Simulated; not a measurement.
# Simulated STM of 2H-VSeTe, 2 layers, 2H stacking, part 2 of 3

What would an STM show on 2H-VSeTe, 2 layers, 2H stacking at several biases?

Plane-wave DFT, PBE-D3(BJ), built-in PAW (the session's first sound run).

So far. Step 2 (Relaxation): The lattice constant a goes from 3.465 to 3.419 Å.

**3. Images and spectra (continued)**

Band density in the ca plane at fractional y = 0.667, with atoms of Te and Se and V within 0.2 Å of it.

Ten even steps from '0' (-0.2 Å⁻³) to '9' (2.1 Å⁻³), each cell a mean:
```
00000000000001111111111110000111111111111111
00000000000000111111111100000111111111111111
00000000000011111111111111100111111111111111
00000000000111111111111111110011111111111111
00000000000111111111111111111000111123421110
00000000001111111110011100111000011137941110
00000000001111111111011101111000011126731110
00000000000111111111111111111001111112211110
00000000000111111111111111110011111111111111
```
Columns run along c (16.0 Å, from fractional 0.12 to 0.71 of the cell), rows up along a (3.4 Å). Atoms in or near the plane, at fractional coordinates: Te at (0.32, 0.33), Se at (0.44, 0.33), V at (0.63, 0.33).

By hand: a state at energy E under a flat barrier decays with κ = 0.512 √(barrier in eV) Å⁻¹. For the window at +1.2 V the mean barrier is 5.28 − (+0.60) = 4.68 eV, so κ = 1.11 Å⁻¹ for states at the zone centre; the fit gives 1.15 Å⁻¹. It is larger, as for states with momentum along the surface, which decay faster.

Over the biases and setpoints the corrugation runs from 0.022 to 0.52 Å.

**4. Another functional: hamiltonian.xc = "lda"**

This step: plane-wave DFT, LDA, built-in PAW; Tersoff-Hamann images, but for the change named below.

The geometry is kept and the functional is LDA; other changes against the main runs: but for the change named below files and no dispersion term, which doesn't act on the electrons.

input.yaml

```yaml
crystal:
  lattice:
    - [3.4187280528, 0.0, 0.0]
    - [-1.7093640264, 2.9607053423, 0.0]
    - [0.0, 0.0, 26.7715624632]
  atoms:
    - { symbol: Te, position: [0.3333333333, 0.6666666667, 0.3175010802], spin: -0.04 }
    - { symbol: V, position: [0.0, 0.0, 0.3862942269], spin: 0.72 }
    - { symbol: Se, position: [0.3333333333, 0.6666666667, 0.4418520701], spin: -0.02 }
    - { symbol: Te, position: [0.0, 0.0, 0.5576188412], spin: 0.05 }
    - { symbol: V, position: [0.3333333333, 0.6666666667, 0.6264475786], spin: -0.85 }
    - { symbol: Se, position: [0.0, 0.0, 0.6824989198], spin: 0.02 }
magnetization:
  spin_polarized: true
kpoints:
  mp_grid: { grid: [24, 24, 1] }
hamiltonian:
  xc: lda
scf:
  occupations: { method: fermi_dirac, width: 0.05 }
  convergence: { dr2_threshold: 1.0e-09 }
  n_extra_bands: 13
efield:
  axis: 3
  dipole_correction: true
  ramp_position: 0.97
  ramp_width: 0.06
output:
  band_densities: [{ e_range: [-2.0, 0] }, { e_range: [0, 2.0] }]
  write_potential: true
  write_density: true
  volumetric_format: npy
```

Started as:

```bash
dft run input.yaml --threads 4 --pin off --max-ram 6144MiB --backend cpu --events-out ev --progress --plain --runs-dir out
```

It took 86 s on 4 threads of Arm Neoverse V2, shared host; peak memory 2.1 GiB; 5.5 min of CPU time.

This step gave:

* energy at zero smearing: -30144.6402 eV
* total moment: -0.1297 μB
* site moments: -0.02284, 0.5987, -0.008954, 0.02572, -0.6962, 0.003474 μB
* work function, upper face: 5.503 eV
* work function, lower face: 5.111 eV
* dipole along the normal: -0.02193 e·Å
* decay constant at -2 V: 1.400 Å⁻¹
* decay constant at +2 V: 1.123 Å⁻¹
* step between the vacuum levels: 0.3920 eV

Tip height over the top atom over a1 and a2. Constant current at the density 1.519e-04 e/Å^3, sample bias -2 V.

Values in Å, 12 rows by 16 columns, each cell a mean:
```
3.20 3.19 3.15 3.10 3.03 2.96 2.87 2.83 2.85 2.90 2.98 3.05 3.12 3.16 3.19 3.21
3.16 3.14 3.08 3.02 2.94 2.86 2.79 2.78 2.84 2.91 3.00 3.06 3.12 3.16 3.18 3.18
3.10 3.06 2.99 2.92 2.82 2.75 2.72 2.75 2.83 2.91 3.00 3.05 3.10 3.12 3.13 3.13
3.01 2.96 2.88 2.81 2.72 2.68 2.69 2.74 2.83 2.91 2.98 3.02 3.06 3.07 3.07 3.05
2.91 2.86 2.80 2.74 2.70 2.69 2.73 2.77 2.84 2.89 2.94 2.97 2.99 2.99 2.98 2.95
2.85 2.83 2.81 2.79 2.79 2.79 2.80 2.82 2.85 2.87 2.90 2.91 2.92 2.91 2.90 2.88
2.88 2.89 2.90 2.90 2.90 2.90 2.89 2.88 2.87 2.86 2.86 2.85 2.86 2.86 2.86 2.87
2.97 2.99 3.01 3.01 3.00 2.98 2.95 2.92 2.88 2.85 2.83 2.83 2.85 2.87 2.91 2.94
3.07 3.09 3.10 3.09 3.07 3.04 2.99 2.94 2.89 2.85 2.84 2.85 2.89 2.94 2.99 3.03
3.15 3.16 3.15 3.14 3.10 3.06 3.00 2.95 2.88 2.86 2.86 2.90 2.97 3.02 3.08 3.12
3.19 3.20 3.18 3.16 3.11 3.06 2.98 2.93 2.87 2.87 2.91 2.96 3.04 3.09 3.14 3.17
3.21 3.21 3.18 3.14 3.08 3.02 2.94 2.89 2.86 2.88 2.95 3.01 3.09 3.14 3.18 3.20
```
Columns: a1 from 0 to 0.958; rows upwards: a2 from 0 to 0.958.

Tip height over the top atom over a1 and a2. Constant current at the density 1.439e-04 e/Å^3, sample bias -2 V, tip polarisation 0.4 along the up spin.

Ten even steps from '0' (2.67 Å) to '9' (3.22 Å):
```
999987765433334567789999
999887654322234567889999
998876543222234567889999
888765432212234567888999
877654321111234567788888
776543210001234567788888
665432100001234566777777
554321000001234556667666
543221000012234555666655
432211000112234455555554
332221111222333444444443
332222222223333334443333
333333333333333333333333
444444444443333333333333
555555555544333222233344
566666665554333222333455
677777766554433223344556
778887776654433233445667
888888876654433334456678
899988877654333334567788
999998876654333345667889
999998876554333455678899
999998876543333456788999
999988765543334556788999
```
Columns: a1 from 0 to 0.958; rows upwards: a2 from 0 to 0.958.

Tip height over the top atom over a1 and a2. Constant current at the density 2.695e-04 e/Å^3, sample bias +2 V.

Ten even steps from '0' (2.89 Å) to '9' (3.08 Å):
```
999887654433334456788999
998876543322233456788999
988765432222223456788999
887654322111223456788898
776543211001123456778888
765432110001123456777877
654321100001123456677776
543221000001223456666666
443210000001234455666655
432210000012234455565554
332211111122334455555544
332221112223344455555444
333222222333444445544444
443333333444444444444444
444444444444444444444444
555555555555544444445555
666666666555554444555556
777777766655554445555666
788887776665544445566677
888888776655544455566778
999988876655444455667888
999998776554444455677899
999988766544444456678899
999987765443334456778999
```
Columns: a1 from 0 to 0.958; rows upwards: a2 from 0 to 0.958.

Tip height over the top atom over a1 and a2. Constant current at the density 2.281e-04 e/Å^3, sample bias +2 V, tip polarisation 0.4 along the up spin.

Values in Å, 12 rows by 16 columns, each cell a mean:
```
3.10 3.09 3.07 3.04 3.01 2.98 2.95 2.94 2.94 2.96 2.99 3.02 3.05 3.07 3.09 3.10
3.08 3.06 3.03 3.00 2.96 2.94 2.91 2.91 2.93 2.95 2.99 3.02 3.05 3.07 3.09 3.09
3.04 3.02 2.99 2.96 2.92 2.90 2.89 2.89 2.92 2.95 2.99 3.02 3.05 3.06 3.06 3.06
3.00 2.98 2.94 2.91 2.89 2.87 2.88 2.89 2.92 2.95 2.99 3.01 3.03 3.04 3.04 3.03
2.97 2.94 2.92 2.90 2.88 2.88 2.89 2.91 2.94 2.96 2.98 3.00 3.01 3.01 3.00 2.99
2.95 2.93 2.92 2.91 2.91 2.91 2.92 2.93 2.95 2.96 2.98 2.99 2.99 2.99 2.98 2.97
2.96 2.95 2.95 2.95 2.95 2.95 2.96 2.96 2.97 2.97 2.98 2.98 2.98 2.98 2.97 2.97
2.99 2.99 2.99 2.99 2.99 2.99 2.99 2.98 2.98 2.98 2.97 2.97 2.98 2.98 2.98 2.99
3.03 3.04 3.04 3.04 3.03 3.02 3.01 3.00 2.98 2.98 2.98 2.98 2.99 3.00 3.01 3.02
3.07 3.07 3.07 3.06 3.05 3.03 3.01 3.00 2.98 2.98 2.98 2.99 3.00 3.02 3.04 3.05
3.09 3.09 3.09 3.07 3.05 3.03 3.00 2.99 2.97 2.97 2.98 3.00 3.02 3.05 3.07 3.08
3.10 3.10 3.09 3.07 3.04 3.01 2.98 2.96 2.96 2.96 2.99 3.01 3.04 3.06 3.09 3.10
```
Columns: a1 from 0 to 0.958; rows upwards: a2 from 0 to 0.958.

Site moment by atom:

```tsv
atom	site moment (μB)
Te1	-0.023
V2	0.599
Se3	-0.009
Te4	0.026
V5	-0.696
Se6	0.003
```

The work function comes to 5.50 eV, +0.22 eV from the first level.

**5. Another functional: hamiltonian.xc = "rpbe"**

This step: plane-wave DFT, RPBE, built-in PAW; Tersoff-Hamann images, but for the change named below.

The geometry is kept and the functional is RPBE; other changes against the main runs: but for the change named below files and no dispersion term, which doesn't act on the electrons.

input.yaml: that of step 4 with these lines changed.

```diff
@@ -17,3 +17,3 @@
 hamiltonian:
-  xc: lda
+  xc: rpbe
 scf:
```

Wall time 73 s (4 threads); peak memory 2.1 GiB; 4.8 min of CPU time.

Numbers from this step:

```yaml
energy_at_zero_smearing: -30764.4146 eV
total_moment: -0.1516 μB
site_moments: -0.05072, 0.7667, -0.02642, 0.05922, -0.8868, 0.02485 μB
work_function_upper_face: 5.192 eV
work_function_lower_face: 4.607 eV
dipole_along_the_normal: -0.03272 e·Å
decay_constant_at_minus_2_v: 1.311 Å⁻¹
decay_constant_at_plus_2_v: 1.057 Å⁻¹
step_between_the_vacuum_levels: 0.5850 eV
```

Tip height over the top atom over a1 and a2. Constant current at the density 2.016e-04 e/Å^3, sample bias -2 V.

Ten even steps from '0' (2.69 Å) to '9' (3.21 Å):
```
999987765433334567789999
999887654322234567889999
998876543222234567889999
888765432111234567888999
877654321111234567788888
776543210001234567778887
665432100001234566777777
554321000001234556666666
443211000011234455666655
432211000112234445555544
332211111122333444444443
332222222223333333333333
333333333333333333333333
444444444443333322233333
455555555444333222233344
566666665544332222233445
677777766554332222334556
778887776654332223345667
888888776654333333456677
899988876654333334566788
999998876654333345667889
999998876544333445678899
999998776543333456778999
999988765443334456788999
```
Columns: a1 from 0 to 0.958; rows upwards: a2 from 0 to 0.958.

Tip height over the top atom over a1 and a2. Constant current at the density 1.816e-04 e/Å^3, sample bias -2 V, tip polarisation 0.4 along the up spin.

Ten even steps from '_' (2.68 Å) to '@' (3.21 Å):
```
@@@@@@@@%%####**++==--::::--==++**####%%@@@@@@@@
@@@@@@%%%%##**++==--::::::--==++**##%%%%@@@@@@@@
@@@@%%%%##**++==--::::::::--==++**##%%%%@@@@@@@@
%%%%%%##**++==--::......::--==++**##%%%%%%@@@@@@
%%####**++==--::........::--==++**####%%%%%%%%%%
####**++==--::..______..::--==++**######%%%%%%##
****++==--::..________..::--==++****############
++++==--::..__________..::--==++++**************
====--::....________....::--====++++********++++
==--::::....______....::::--======++++++++++====
--::::::............::::::----================--
--::::::::::::::::::::::------------------------
------------------------------------------------
======================--------::::::::::--------
==++++++++++++++++======----::::::::::::----====
++**************++++====----::::::::::----====++
**############****++++==----::::::::----==++++**
####%%%%%%######****++==----::::::----==++****##
%%%%%%%%%%%%####****++==----::::----==++****####
%%@@@@@@%%%%%%##****++==----------==++****##%%%%
@@@@@@@@@@%%%%##****++==--------==++****##%%%%@@
@@@@@@@@@@%%%%##**++====------====++**##%%%%@@@@
@@@@@@@@@@%%####**++==--------==++**####%%@@@@@@
@@@@@@@@%%%%##**++====------====++**##%%%%@@@@@@
```
Columns: a1 from 0 to 0.958; rows upwards: a2 from 0 to 0.958.

Tip height over the top atom over a1 and a2. Constant current at the density 2.809e-04 e/Å^3, sample bias +2 V.

Ten even steps from '0' (2.88 Å) to '9' (3.09 Å):
```
999887655433334556788999
998876554322234556788999
988765543222234556788999
887655432111234556788999
876553221111223556788888
765542110001124556778887
655432100001234556777777
554321000001234556677766
543211000011234556666665
432211000112234556666655
432211111122344555555554
332222122223344555555544
433332233334445555555544
444443444444455555555544
555555555555555555555555
555555555555555555555555
666666666665555555555666
777777776665555555556667
888888777665555555566777
888888877665555555667788
999998877665555556677889
999998876655444556678899
999998776554444556778999
999988765544344556788999
```
Columns: a1 from 0 to 0.958; rows upwards: a2 from 0 to 0.958.

Tip height over the top atom over a1 and a2. Constant current at the density 2.379e-04 e/Å^3, sample bias +2 V, tip polarisation 0.4 along the up spin.

Values in Å, 12 rows by 16 columns, each cell a mean:
```
3.10 3.09 3.07 3.04 3.01 2.98 2.94 2.93 2.93 2.95 2.99 3.02 3.05 3.08 3.10 3.11
3.08 3.06 3.03 3.00 2.96 2.93 2.90 2.90 2.92 2.95 2.99 3.02 3.06 3.08 3.09 3.09
3.05 3.02 2.99 2.95 2.91 2.88 2.87 2.88 2.91 2.95 2.99 3.02 3.05 3.06 3.07 3.06
3.00 2.98 2.94 2.90 2.87 2.85 2.86 2.88 2.91 2.95 2.99 3.01 3.03 3.04 3.04 3.03
2.96 2.94 2.91 2.88 2.86 2.86 2.87 2.90 2.93 2.95 2.98 3.00 3.01 3.01 3.01 2.99
2.95 2.93 2.91 2.90 2.89 2.90 2.91 2.92 2.95 2.96 2.98 2.99 2.99 2.99 2.98 2.97
2.96 2.95 2.94 2.94 2.94 2.94 2.95 2.96 2.96 2.97 2.98 2.98 2.98 2.98 2.97 2.96
2.99 2.99 2.99 2.99 2.99 2.99 2.99 2.98 2.98 2.98 2.97 2.97 2.98 2.98 2.98 2.99
3.03 3.04 3.04 3.04 3.03 3.02 3.01 3.00 2.99 2.98 2.98 2.98 2.99 3.00 3.01 3.02
3.07 3.08 3.07 3.07 3.05 3.04 3.02 3.00 2.98 2.98 2.98 2.99 3.01 3.02 3.04 3.06
3.10 3.10 3.09 3.08 3.06 3.04 3.01 2.99 2.97 2.97 2.98 3.00 3.03 3.05 3.07 3.09
3.11 3.11 3.09 3.07 3.04 3.01 2.98 2.96 2.95 2.96 2.98 3.01 3.04 3.07 3.09 3.10
```
Columns: a1 from 0 to 0.958; rows upwards: a2 from 0 to 0.958.

Site moment by atom:

```tsv
atom	site moment (μB)
Te1	-0.051
V2	0.767
Se3	-0.026
Te4	0.059
V5	-0.887
Se6	0.025
```

The work function comes to 5.19 eV, -0.09 eV from the first level.

**6. The same run with other settings**

This step: plane-wave DFT, PBE-D3(BJ), built-in PAW; Tersoff-Hamann images.

A run with a changed input: it repeats the earlier run that gave the images with kpoints.mp_grid.grid from [24, 24, 1] to [5, 5, 1]; its output block differs too.

input.yaml: that of step 5 with these lines changed.

```diff
@@ -15,5 +15,6 @@
 kpoints:
-  mp_grid: { grid: [24, 24, 1] }
+  mp_grid: { grid: [5, 5, 1] }
 hamiltonian:
-  xc: rpbe
+  xc: pbe
+  dispersion: d3bj
 scf:
```

Elapsed: 7.5 s, on 4 threads; peak memory 0.79 GiB; 28 s of CPU time.

```tsv
quantity	this run	earlier run	difference
work function, upper face (eV)	5.325	5.281	0.043
work function, lower face (eV)	4.865	4.751	0.11
dipole along the normal (e·Å)	-0.02573	-0.02970	0.0040
total moment (μB)	-0.1217	-0.1623	0.041
decay constant at -2 V (Å⁻¹)	1.358	1.325	0.033
corrugation at -2 V, setpoint from 3 Å (Å)	0.5586	0.5199	0.039
corrugation at -2 V, setpoint from 3 Å, polarised tip (Å)	0.5513	0.5284	0.023
decay constant at +2 V (Å⁻¹)	1.072	1.076	-0.0040
corrugation at +2 V, setpoint from 3 Å (Å)	0.1923	0.2079	-0.016
```

What moves beyond 0.01 in its unit (for the dipole 0.5 % and 5e-5 e·Å, for corrugations under 0.1 Å a tenth of their size): dipole along the normal (+0.00397 e·Å), work function, lower face (+0.114 eV), work function, upper face (+0.0434 eV), corrugation at -2 V, setpoint from 3 Å (+0.0387 Å) and decay constant at -2 V (+0.0335 Å⁻¹), among others.

The change shows in the results, which are not taken further.

(Part 2 of 3 ends here.)

[Logs are printed without paths, hosts, clocks, repeated set-up lines and the standing remarks that a program may print on its own settings, such as how far it seeks lower states.]

[Hosts, paths, dates, database ids (printed as entryN), source tags and the programs' standing remarks are cut or masked in the printed files.]
